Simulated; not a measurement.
**Simulated STM of Co monolayer on Cr(100), started antiferromagnetic**

Wanted: filled- and empty-state images of Co monolayer on Cr(100), started antiferromagnetic.

Calculated with an electronic-structure code; plane-wave DFT, PBE, built-in PAW, in the first sound run; inputs show where later runs differ.

### 1. The starting structure

The cell holds 12 atoms: 10 Cr and 2 Co. Cell: a = 4.073 Å, b = 4.073 Å, c = 24.119 Å, α = 90.0°, β = 90.0°, γ = 90.0°. Vacuum lies along c.

Coordinates:

```cif
data_structure
_symmetry_space_group_name_H-M 'P 1'
_symmetry_Int_Tables_number 1
_cell_length_a 4.0729
_cell_length_b 4.0729
_cell_length_c 24.1192
_cell_angle_alpha 90.000
_cell_angle_beta 90.000
_cell_angle_gamma 90.000
_cell_volume 400.11
loop_
_atom_site_label
_atom_site_type_symbol
_atom_site_fract_x
_atom_site_fract_y
_atom_site_fract_z
_atom_site_occupancy
Cr1 Cr 0.00000 0.50000 0.35242 1
Cr2 Cr 0.50000 0.00000 0.35242 1
Cr3 Cr 0.00000 0.00000 0.41212 1
Cr4 Cr 0.50000 0.50000 0.41212 1
Cr5 Cr 0.00000 0.50000 0.47182 1
Cr6 Cr 0.50000 0.00000 0.47182 1
Cr7 Cr 0.00000 0.00000 0.53153 1
Cr8 Cr 0.50000 0.50000 0.53153 1
Cr9 Cr 0.00000 0.50000 0.59123 1
Cr10 Cr 0.50000 0.00000 0.59123 1
Co11 Co 0.00000 0.00000 0.64758 1
Co12 Co 0.50000 0.50000 0.64758 1
```

### 2. Relaxing the slab

The structure is relaxed first, because levels and dipoles at a surface follow the positions of the outer atoms.

input.yaml

```yaml
crystal:
  lattice:
    - [4.0729350596, 0.0, 0.0]
    - [0.0, 4.0729350596, 0.0]
    - [0.0, 0.0, 24.1191942446]
  atoms:
    - { symbol: Cr, position: [0.0, 0.5, 0.3524164163], spin: 2.0 }
    - { symbol: Cr, position: [0.5, 0.0, 0.3524164163], spin: 2.0 }
    - { symbol: Cr, position: [0.0, 0.0, 0.4121199033], spin: -2.0 }
    - { symbol: Cr, position: [0.5, 0.5, 0.4121199033], spin: -2.0 }
    - { symbol: Cr, position: [0.0, 0.5, 0.4718233903], spin: 2.0 }
    - { symbol: Cr, position: [0.5, 0.0, 0.4718233903], spin: 2.0 }
    - { symbol: Cr, position: [0.0, 0.0, 0.5315268773], spin: -2.0 }
    - { symbol: Cr, position: [0.5, 0.5, 0.5315268773], spin: -2.0 }
    - { symbol: Cr, position: [0.0, 0.5, 0.5912303643], spin: 2.0 }
    - { symbol: Cr, position: [0.5, 0.0, 0.5912303643], spin: 2.0 }
    - { symbol: Co, position: [0.0, 0.0, 0.6475835837], spin: 3.0 }
    - { symbol: Co, position: [0.5, 0.5, 0.6475835837], spin: -3.0 }
magnetization:
  spin_polarized: true
kpoints:
  mp_grid: { grid: [7, 7, 1] }
hamiltonian:
  xc: pbe
scf:
  occupations: { method: fermi_dirac, width: 0.1 }
  convergence: { dr2_threshold: 1.0e-08 }
efield:
  axis: 3
  dipole_correction: true
  ramp_position: 0.97
  ramp_width: 0.06
relax:
  f_tol: 0.015
  max_steps: 90
  constraints: [{ sites: [0, 1, 2, 3] }]
output:
  write_potential: true
  write_density: true
  volumetric_format: npy
```

Started as:

```bash
$ dft run input.yaml --threads 4 --pin off --max-ram 6144MiB --backend cpu --events-out ev --progress --plain --runs-dir out
```

Numbers of over 12 decimals in the logs are rounded to 6 here.

Output:

```text
Engine: dft, x86_64-unknown-linux-gnu
Pseudopotentials: kind: paw
Pseudopotential: Cr, paw, valence charge 14, recommended cutoff 420 eV (normal), Cr.paw
Pseudopotential: Co, paw, valence charge 17, recommended cutoff 420 eV (normal), Co.paw
Functional definition: PBE
  parameter kappa = 0.804
  parameter beta = 0.066725
  exchange = pbe_x(kappa = kappa, mu = beta*pi^2/3)
  correlation = pbe_c(beta = beta)
Crystal: 12 atoms, lattice volume = 400.108 Å³
Basis set: ecut = 420 eV, 7849 PW (Γ), exchange–correlation on 60×60×324 points (8 copies of the dense FFT grid, shifted against one another)
Bands: 120, of which v1, the nominal top of the filled ones, is band 87 counted from 1 (86 counted from 0)
Symmetry: 8 space group operations
k-points: 10 of 49
Non-local potential: Cr, projectors of the file, l = 0: 3, l = 1: 2, l = 2: 3, l = 3: 1
Non-local potential: Co, projectors of the file, l = 0: 3, l = 1: 2, l = 2: 3, l = 3: 1
PAW form: soft (Blöchl's): semilocal exchange-correlation on the pseudo side does not see the compensation charge
PAW one-centre angular grid: Cr, 590 points (default); XC on 64 Gauss nodes
PAW one-centre angular grid: Co, 590 points (default); XC on 64 Gauss nodes
Initial density: superposition of atomic densities (neutral atoms: chi_scale 0, normalization atom)
Starting moments: Σ|m| = 26 μB on 12 of 12 sites
Initial wavefunctions: pseudopotential atomic-orbital guess
Functional: x = pbe(κ = 0.804, μ = 0.219515), c = pbe(β = 0.066725)
SCF iter   1: F=—  HF=-44041.477269 eV  |F-HF|=—  |Δ(HF+E_count)|=         —  Δρ=6.32e-2 (↑6.32e-2 ↓6.18e-2)  dr2=7.08e1  dr2_m=1.82e0  M=3.489 μB ∫|m|=19.612 μB  β_m=1.00  ethr=3.10e-3  p=-0.000 e·Å  D=-5.28e-7 V/Å  ΔV_dip=0.00 eV  dr2_dipole=3.87e0  V_vac-E_F(+/−)=6.52/6.52 eV  ⟨swp⟩=8.7  Hψ=11331  notcnv=0  defer=14
Mixer restart at iter 1: flushing history
efield: sawtooth ramp at fractional position 0.9700 (set: `efield.ramp_position`, or a place that a band, a saddle search or an elastic batch's reference lends), width 0.0600; the density the first Hamiltonian is built on has a dipole p = -0.000 e·Å; the dipole correction subtracts the counter field D = -5.28e-7 V/Å, which shifts the + side's vacuum level by +0.00 eV against the − side's; the planar-averaged density in the ramp window peaks in size at 6.6e-6 e/Å³
preconditioner: auto → LDOS  [metal: Δε(μ)=0.004 eV  Ē_g=5.279 eV  σ=0.100 eV  W_gap=0.01  n_scr=98 (ndim 8)  ℏωp=16.4 eV  f_vac=0.563  D(μ)=9.74/eV (n_scr^D=60)]
spin=Collinear: LDOS preconditioning applied to the charge; magnetization (m = ρ↑ − ρ↓) channel mixes plain (no charge-response kernel on spin).
SCF iter   2: F=—  HF=-44022.607881 eV  |F-HF|=—  |Δ(HF+E_count)|=    1.89e1  Δρ=2.33e-2 (↑1.77e-2 ↓2.33e-2)  dr2=9.34e0  dr2_m=3.15e-1  M=3.638 μB ∫|m|=20.513 μB  β_m=0.35  ethr=3.10e-3  p=-0.046 e·Å  D=-2.08e-2 V/Å  ΔV_dip=0.50 eV  dr2_dipole=5.86e-1  V_vac-E_F(+/−)=5.63/5.13 eV  ⟨swp⟩=3.1  Hψ=6197  notcnv=0  defer=81
density mixer auto → msr1: a metal under ldos (density of states about μ 2.44 of a free-electron gas's, 98 screened modes)
SCF iter   3: F=—  HF=-44021.785687 eV  |F-HF|=—  |Δ(HF+E_count)|=   8.22e-1  Δρ=1.48e-2 (↑1.21e-2 ↓1.48e-2)  dr2=7.39e-1  dr2_m=4.38e-1  M=3.733 μB ∫|m|=20.489 μB  β_m=0.59  ethr=3.10e-3  p=-0.061 e·Å  D=-2.74e-2 V/Å  ΔV_dip=0.66 eV  dr2_dipole=1.74e-3  V_vac-E_F(+/−)=4.96/4.30 eV  ⟨swp⟩=2.8  Hψ=4134  notcnv=0  defer=40
SCF iter   4: F=—  HF=-44022.812051 eV  |F-HF|=—  |Δ(HF+E_count)|=    1.03e0  Δρ=8.93e-3 (↑8.89e-3 ↓8.93e-3)  dr2=9.82e-2  dr2_m=2.70e-1  M=3.935 μB ∫|m|=19.959 μB  β_m=0.79  ethr=4.24e-4  p=-0.056 e·Å  D=-2.55e-2 V/Å  ΔV_dip=0.62 eV  dr2_dipole=1.10e-3  V_vac-E_F(+/−)=4.50/3.88 eV  ⟨swp⟩=3.6  Hψ=5386  notcnv=0  defer=41
SCF iter   5: F=—  HF=-44023.713235 eV  |F-HF|=—  |Δ(HF+E_count)|=         —  Δρ=2.16e-2 (↑2.16e-2 ↓1.95e-2)  dr2=1.31e-1  dr2_m=1.51e0  M=4.265 μB ∫|m|=19.303 μB  β_m=1.00  ethr=5.65e-5  p=-0.050 e·Å  D=-2.27e-2 V/Å  ΔV_dip=0.55 eV  dr2_dipole=6.14e-3  V_vac-E_F(+/−)=4.36/3.81 eV  ⟨swp⟩=2.9  Hψ=5505  notcnv=0  defer=39  κ⁻¹=1.0e-3(r=3)
SCF iter   6: F=—  HF=-44023.600414 eV  |F-HF|=—  |Δ(HF+E_count)|=   1.13e-1  Δρ=1.05e-2 (↑7.13e-3 ↓1.05e-2)  dr2=1.39e0  dr2_m=1.92e-1  M=4.293 μB ∫|m|=18.284 μB  β_m=0.79  ethr=2.87e-5  p=-0.071 e·Å  D=-3.19e-2 V/Å  ΔV_dip=0.77 eV  dr2_dipole=5.15e-1  V_vac-E_F(+/−)=4.40/3.63 eV  ⟨swp⟩=3.1  Hψ=5900  notcnv=0  defer=36
SCF iter   7: F=—  HF=-44023.690640 eV  |F-HF|=—  |Δ(HF+E_count)|=   9.02e-2  Δρ=1.10e-2 (↑9.73e-3 ↓1.10e-2)  dr2=7.48e-1  dr2_m=1.57e-1  M=4.209 μB ∫|m|=18.555 μB  β_m=0.60  ethr=2.87e-5  p=-0.060 e·Å  D=-2.73e-2 V/Å  ΔV_dip=0.66 eV  dr2_dipole=1.12e-2  V_vac-E_F(+/−)=4.31/3.65 eV  ⟨swp⟩=3.4  Hψ=5982  notcnv=0  defer=35
SCF iter   8: F=—  HF=-44023.440030 eV  |F-HF|=—  |Δ(HF+E_count)|=   2.51e-1  Δρ=2.15e-3 (↑1.79e-3 ↓2.15e-3)  dr2=7.83e-2  dr2_m=9.94e-3  M=4.265 μB ∫|m|=18.342 μB  β_m=0.60  ethr=2.87e-5  p=-0.066 e·Å  D=-3.00e-2 V/Å  ΔV_dip=0.72 eV  dr2_dipole=3.43e-2  V_vac-E_F(+/−)=4.35/3.63 eV  ⟨swp⟩=3.0  Hψ=5663  notcnv=0  defer=35
SCF iter   9: F=—  HF=-44023.445041 eV  |F-HF|=—  |Δ(HF+E_count)|=   5.01e-3  Δρ=1.65e-3 (↑1.65e-3 ↓1.45e-3)  dr2=4.42e-3  dr2_m=8.38e-3  M=4.212 μB ∫|m|=18.140 μB  β_m=0.75  ethr=2.87e-5  p=-0.063 e·Å  D=-2.83e-2 V/Å  ΔV_dip=0.68 eV  dr2_dipole=2.05e-3  V_vac-E_F(+/−)=4.38/3.70 eV  ⟨swp⟩=2.0  Hψ=3544  notcnv=0  defer=35
SCF iter  10: F=—  HF=-44023.446685 eV  |F-HF|=—  |Δ(HF+E_count)|=   1.64e-3  Δρ=1.24e-3 (↑1.24e-3 ↓1.09e-3)  dr2=5.32e-3  dr2_m=4.00e-3  M=4.172 μB ∫|m|=17.938 μB  β_m=0.88  ethr=2.54e-6  p=-0.059 e·Å  D=-2.66e-2 V/Å  ΔV_dip=0.64 eV  dr2_dipole=8.75e-4  V_vac-E_F(+/−)=4.38/3.74 eV  ⟨swp⟩=3.4  Hψ=5033  notcnv=0  defer=35
SCF iter  11: F=—  HF=-44023.445824 eV  |F-HF|=—  |Δ(HF+E_count)|=   8.61e-4  Δρ=7.33e-4 (↑7.33e-4 ↓4.89e-4)  dr2=2.72e-3  dr2_m=7.74e-4  M=4.171 μB ∫|m|=17.908 μB  β_m=0.76  ethr=2.54e-6  p=-0.059 e·Å  D=-2.68e-2 V/Å  ΔV_dip=0.65 eV  dr2_dipole=3.69e-7  V_vac-E_F(+/−)=4.38/3.73 eV  ⟨swp⟩=2.1  Hψ=4451  notcnv=0  defer=35
SCF iter  12: F=—  HF=-44023.445026 eV  |F-HF|=—  |Δ(HF+E_count)|=   7.98e-4  Δρ=3.09e-4 (↑3.09e-4 ↓2.05e-4)  dr2=1.89e-4  dr2_m=2.19e-4  M=4.170 μB ∫|m|=17.905 μB  β_m=0.88  ethr=1.56e-6  p=-0.058 e·Å  D=-2.64e-2 V/Å  ΔV_dip=0.64 eV  dr2_dipole=1.28e-5  V_vac-E_F(+/−)=4.37/3.73 eV  ⟨swp⟩=2.5  Hψ=4289  notcnv=0  defer=35
[...]
SCF iter   4: F=—  HF=-44023.535369 eV  |F-HF|=—  |Δ(HF+E_count)|=   2.91e-6  Δρ=3.20e-5 (↑3.20e-5 ↓2.01e-5)  dr2=7.11e-6  dr2_m=4.28e-7  M=4.253 μB ∫|m|=17.322 μB  β_m=0.51  ethr=1.26e-8  p=-0.072 e·Å  D=-3.24e-2 V/Å  ΔV_dip=0.78 eV  dr2_dipole=5.77e-7  V_vac-E_F(+/−)=4.52/3.74 eV  ⟨swp⟩=2.6  Hψ=4426  notcnv=0  defer=37
SCF iter   5: F=—  HF=-44023.535370 eV  |F-HF|=—  |Δ(HF+E_count)|=   9.87e-7  Δρ=1.35e-5 (↑1.35e-5 ↓7.91e-6)  dr2=1.04e-6  dr2_m=2.14e-7  M=4.253 μB ∫|m|=17.322 μB  β_m=0.60  ethr=4.09e-9  p=-0.072 e·Å  D=-3.24e-2 V/Å  ΔV_dip=0.78 eV  dr2_dipole=2.11e-9  V_vac-E_F(+/−)=4.52/3.74 eV  ⟨swp⟩=2.5  Hψ=4161  notcnv=0  defer=37
SCF iter   6: F=—  HF=-44023.535371 eV  |F-HF|=—  |Δ(HF+E_count)|=   5.72e-7  Δρ=8.11e-6 (↑5.65e-6 ↓8.11e-6)  dr2=1.52e-7  dr2_m=1.48e-7  M=4.253 μB ∫|m|=17.322 μB  β_m=0.75  ethr=5.96e-10  p=-0.072 e·Å  D=-3.24e-2 V/Å  ΔV_dip=0.78 eV  dr2_dipole=2.18e-8  V_vac-E_F(+/−)=4.52/3.74 eV  ⟨swp⟩=2.6  Hψ=4226  notcnv=0  defer=37
SCF iter   7: F=—  HF=-44023.535371 eV  |F-HF|=—  |Δ(HF+E_count)|=   1.27e-7  Δρ=5.44e-6 (↑5.44e-6 ↓3.73e-6)  dr2=1.78e-7  dr2_m=5.12e-8  M=4.253 μB ∫|m|=17.321 μB  β_m=0.76  ethr=8.73e-11  p=-0.072 e·Å  D=-3.24e-2 V/Å  ΔV_dip=0.78 eV  dr2_dipole=3.81e-8  V_vac-E_F(+/−)=4.52/3.74 eV  ⟨swp⟩=3.0  Hψ=5027  notcnv=0  defer=37
SCF iter   8: F=—  HF=-44023.535371 eV  |F-HF|=—  |Δ(HF+E_count)|=   6.74e-8  Δρ=4.09e-6 (↑4.09e-6 ↓3.97e-6)  dr2=9.60e-8  dr2_m=2.01e-8  M=4.253 μB ∫|m|=17.321 μB  β_m=0.73  ethr=8.73e-11  p=-0.072 e·Å  D=-3.24e-2 V/Å  ΔV_dip=0.78 eV  dr2_dipole=1.37e-10  V_vac-E_F(+/−)=4.52/3.74 eV  ⟨swp⟩=2.0  Hψ=4242  notcnv=0  defer=37
SCF iter   9: F=—  HF=-44023.535371 eV  |F-HF|=—  |Δ(HF+E_count)|=   2.42e-8  Δρ=7.43e-7 (↑7.43e-7 ↓7.33e-7)  dr2=9.68e-9  dr2_m=4.04e-10  M=4.253 μB ∫|m|=17.321 μB  β_m=0.73  ethr=5.52e-11  p=-0.072 e·Å  D=-3.24e-2 V/Å  ΔV_dip=0.78 eV  dr2_dipole=5.13e-11  V_vac-E_F(+/−)=4.52/3.74 eV  ⟨swp⟩=2.1  Hψ=4535  notcnv=0  defer=37
SCF iter  10: F=—  HF=-44023.535371 eV  |F-HF|=—  |Δ(HF+E_count)|=   9.61e-9  Δρ=6.41e-7 (↑2.96e-7 ↓6.41e-7)  dr2=1.54e-9  dr2_m=3.88e-10  M=4.253 μB ∫|m|=17.321 μB  β_m=0.59  ethr=5.56e-12  p=-0.072 e·Å  D=-3.24e-2 V/Å  ΔV_dip=0.78 eV  dr2_dipole=3.40e-13  V_vac-E_F(+/−)=4.52/3.74 eV  ⟨swp⟩=3.0  Hψ=5095  notcnv=0  defer=37
SCF iter  11: F=-44023.535371 eV  HF=-44023.535371 eV  |F-HF|=1.02e-9  |Δ(HF+E_count)|=  7.28e-11  Δρ=3.86e-7 (↑2.73e-7 ↓3.86e-7)  dr2=1.56e-9  dr2_m=1.72e-10  M=4.253 μB ∫|m|=17.321 μB  ethr=1.00e-12  p=-0.072 e·Å  D=-3.24e-2 V/Å  ΔV_dip=0.78 eV  dr2_dipole=1.20e-10  V_vac-E_F(+/−)=4.52/3.74 eV  ⟨swp⟩=6.2  Hψ=12703  notcnv=0
SCF 5 converged in 11 iterations: F = -44023.535371 eV  dr2 = 1.56e-9
relax step   5: F+E_penalty+E_count = -44023.53537096 eV  Δ(F+E_penalty+E_count) = -1.060e-4 eV  max|allowed force component| = 5.480e-3 eV/Å  Δτ_max = 0.0025 Å  (11 SCF iters, accepted)
NSCF: frozen V_eff on 10 k-points
the band table was solved once a step of the walk had ended and its energy, with any forces and stress, was formed, with the checks that follow a solve (11176 applications of the Hamiltonian). They found nothing against the state; the energy, forces and stress were not computed again (output.eigenvalues in the input reference)
WARN: The output density's exchange-correlation potential varies sharply where the density is thin. Do not read a vacuum level from v_tot or v_xc, or from such a field of the output density. On a cell that repeats whose density bears no net charge and no dipole along the vacuum's axis use v_es (v_loc + v_h of the components); under efield.dipole_correction with no amplitude use v_es + v_field, which holds any externa [...]
SCF converged after 11 iterations
Magnetization: 4.2532 μB (89.1266 up, 84.8734 down)
Absolute magnetization: 17.3219 μB (∫|ρ↑−ρ↓|, with the PAW one-centre terms)
Spin contamination: 3.9733 ħ² per cell (⟨S²⟩ above its minimum at these occupations)
Per-site moments (μB) at R_I (Å): [(2.581800, 1.028838), (2.581800, 1.028838), (-1.471595, 1.028838), (-1.473488, 1.028838), (0.983663, 1.019061), (0.983663, 1.019061), (-0.746181, 1.021950), (-0.906073, 1.019061), (0.497965, 0.977640), (0.497965, 0.977640), (1.366412, 0.990060), (-1.409859, 0.977640)]
Free energy (F): -44023.535371 eV
Harris-Foulkes:  -44023.535371 eV  (|F-HF|=1.02e-9)
Internal energy: -44023.196505 eV  (E = F + TS)
E sigma→0 (E₀):  -44023.365938 eV
Entropy (-TS):   -0.338866 eV (-28.239 meV/atom)
Fermi energy:    4.059342 eV
Dipole field:    D = -0.032391 V/Å  (p = -0.071620 e·Å, saw-weighted, corrected)
Work function:   Φ+ = 4.5205 eV   Φ− = 3.7393 eV
Levels:          The Fermi level and band energies are counted from a zero that moves with the ramp; work functions are not
--- Per-component energies (eV) ---
  E_band       = -4561.004876
  E_kinetic    = 4329.321382
  E_local      = -295982.480230  (includes V_loc(G=0)·N_el)
  E_nonlocal   = 1712.370108
  E_hartree    = 145477.273759
  E_xc         = -1708.256906
  E_vxc        = -2182.984462  (∫ρ·V_xc dr)
  E_paw        = -14992.828759  (= ΣΔE_a)
  E_vpaw       = -3392.455627  (= ΣTr[D̂ρ^β])
  E_aug_tail   = 0.003788  (compensation charges beyond the density's cutoff)
  E_efield     = 0.001160  (sawtooth field / dipole correction)
  E_vefield    = 0.674923  (∫n·V_field dr)
  E_ewald      = 117141.399193
  E_smearing   = -0.338866  (= −TS)
  E_closure    = 0.000000  (closes the sum)
  Σ components = -44023.535371   (vs F -44023.535371, Δ=0.00e0)
--- Forces (eV/Å), atoms counted from 1 ---
  atom   1  Cr     0.00000000     0.00000000     0.47515826
  atom   2  Cr     0.00000000     0.00000000     0.47515826
  atom   3  Cr    -0.00000000     0.00000000    -0.46311350
  atom   4  Cr    -0.00000000     0.00000000    -0.49247079
  atom   5  Cr     0.00000000     0.00000000     0.00440788
  atom   6  Cr    -0.00000000     0.00000000     0.00440788
  atom   7  Cr    -0.00000000    -0.00000000    -0.00241720
  atom   8  Cr    -0.00000000     0.00000000    -0.00547987
  atom   9  Cr     0.00000000    -0.00000000     0.00001796
  atom  10  Cr    -0.00000000     0.00000000     0.00001796
  atom  11  Co     0.00000000     0.00000000     0.00129991
  atom  12  Co     0.00000000     0.00000000     0.00303435
  max |Σ_I F_I| component: 2.11e-5 eV/Å
--- Band table (eV; the first three rows and the last of 20) ---
  k-point 0 ↑: bands = [... 83 lower, 3.4019, 3.6090, 3.6090, 3.6448, 3.8571, 3.9117, 4.2364, 4.2559, ... 29 higher]
  k-point 1 ↑: bands = [... 83 lower, 3.3897, 3.4895, 3.6257, 3.8693, 3.9058, 4.0495, 4.1746, 4.1748, ... 29 higher]
  k-point 2 ↑: bands = [... 83 lower, 3.1615, 3.2724, 3.4418, 3.5758, 3.8355, 3.8597, 3.9676, 4.2034, ... 29 higher]
  k-point 9 ↓: bands = [... 83 lower, 3.7967, 4.2092, 4.3870, 4.4709, 4.4802, 4.5614, 4.6842, 4.7312, ... 29 higher]
--- Relaxed structure (5 steps of the walk, 5 accepted, 0 SCFs on fresh bases) ---
  F+E_penalty+E_count = -44023.53537096 eV   max|allowed force component| = 5.480e-3 eV/Å
  atoms:
    - { symbol: Cr, position: [0.0, 0.5, 0.352416] }
    - { symbol: Cr, position: [0.5, 0.0, 0.352416] }
    - { symbol: Cr, position: [0.0, 0.0, 0.412120] }
    - { symbol: Cr, position: [0.5, 0.5, 0.412120] }
    - { symbol: Cr, position: [8.184245639571859e-19, 0.5, 0.472535] }
    - { symbol: Cr, position: [0.5, 0, 0.472535] }
    - { symbol: Cr, position: [-5.707679430341865e-19, 0.0, 0.531031] }
    - { symbol: Cr, position: [0.5, 0.5, 0.530519] }
    - { symbol: Cr, position: [-8.325387069842107e-19, 0.5, 0.590507] }
    - { symbol: Cr, position: [0.5, 0.0, 0.590507] }
    - { symbol: Co, position: [-5.076014009232075e-18, 0, 0.643172] }
    - { symbol: Co, position: [0.5, 0.5, 0.640773] }
```

Run time: 2.4 min. Hardware: 4 threads of AMD EPYC 9R14 (Zen 4), shared host; peak memory 1.7 GiB.

Step by step:

```
step  energy less that of the first step (eV)  largest force component (eV/Å)
   1                                   0.0000                          0.7072
   2                                  -0.0637                          0.4249
   3                                  -0.0889                          0.1084
   4                                  -0.0903                          0.0372
   5                                  -0.0904                          0.0055
```

The run keeps the 8 symmetry operations that it works with, so distortions that break them were not tested.

The atoms that moved most (Å):

```
atom     dx     dy      dz  length
Co12  0.000  0.000  -0.164   0.164
Co11  0.000  0.000  -0.106   0.106
 Cr8  0.000  0.000  -0.024   0.024
Cr10  0.000  0.000  -0.017   0.017
 Cr9  0.000  0.000  -0.017   0.017
 Cr5  0.000  0.000   0.017   0.017
 Cr6  0.000  0.000   0.017   0.017
 Cr7  0.000  0.000  -0.012   0.012
```

The relaxed structure:

```cif
data_structure
_symmetry_space_group_name_H-M 'P 1'
_symmetry_Int_Tables_number 1
_cell_length_a 4.0729
_cell_length_b 4.0729
_cell_length_c 24.1192
_cell_angle_alpha 90.000
_cell_angle_beta 90.000
_cell_angle_gamma 90.000
_cell_volume 400.11
loop_
_atom_site_label
_atom_site_type_symbol
_atom_site_fract_x
_atom_site_fract_y
_atom_site_fract_z
_atom_site_occupancy
Cr1 Cr 0.00000 0.50000 0.35242 1
Cr2 Cr 0.50000 0.00000 0.35242 1
Cr3 Cr 0.00000 0.00000 0.41212 1
Cr4 Cr 0.50000 0.50000 0.41212 1
Cr5 Cr 0.00000 0.50000 0.47253 1
Cr6 Cr 0.50000 0.00000 0.47253 1
Cr7 Cr 0.00000 0.00000 0.53103 1
Cr8 Cr 0.50000 0.50000 0.53052 1
Cr9 Cr 0.00000 0.50000 0.59051 1
Cr10 Cr 0.50000 0.00000 0.59051 1
Co11 Co 0.00000 0.00000 0.64317 1
Co12 Co 0.50000 0.50000 0.64077 1
```

Numbers from this step:

* energy at zero smearing: -44023.3659 eV
* total moment: 4.253 μB
* work function, upper face: 4.521 eV
* work function, lower face: 3.739 eV
* dipole along the normal: -0.07162 e·Å
* step between the vacuum levels: 0.7813 eV

Site moment by atom:

```
atom  site moment (μB)
 Cr1              2.58
 Cr2              2.58
 Cr3             -1.47
 Cr4             -1.47
 Cr5              0.98
 Cr6              0.98
 Cr7             -0.75
 Cr8             -0.91
 Cr9              0.50
Cr10              0.50
Co11              1.37
Co12             -1.41
```

The relaxation took 5 steps and lowered the energy by 0.090 eV; the largest force on the free atoms ends at 0.0055 eV/Å.

The work function of the upper face is 4.52 eV.

(Part 1 of 3 ends here.)

[Logs are printed without paths, hosts, clocks, repeated set-up lines and the standing remarks that a program may print on its own settings, such as how far it seeks lower states.]

[Hosts, paths, dates, database ids (printed as entryN), source tags and the programs' standing remarks are cut or masked in the printed files.]
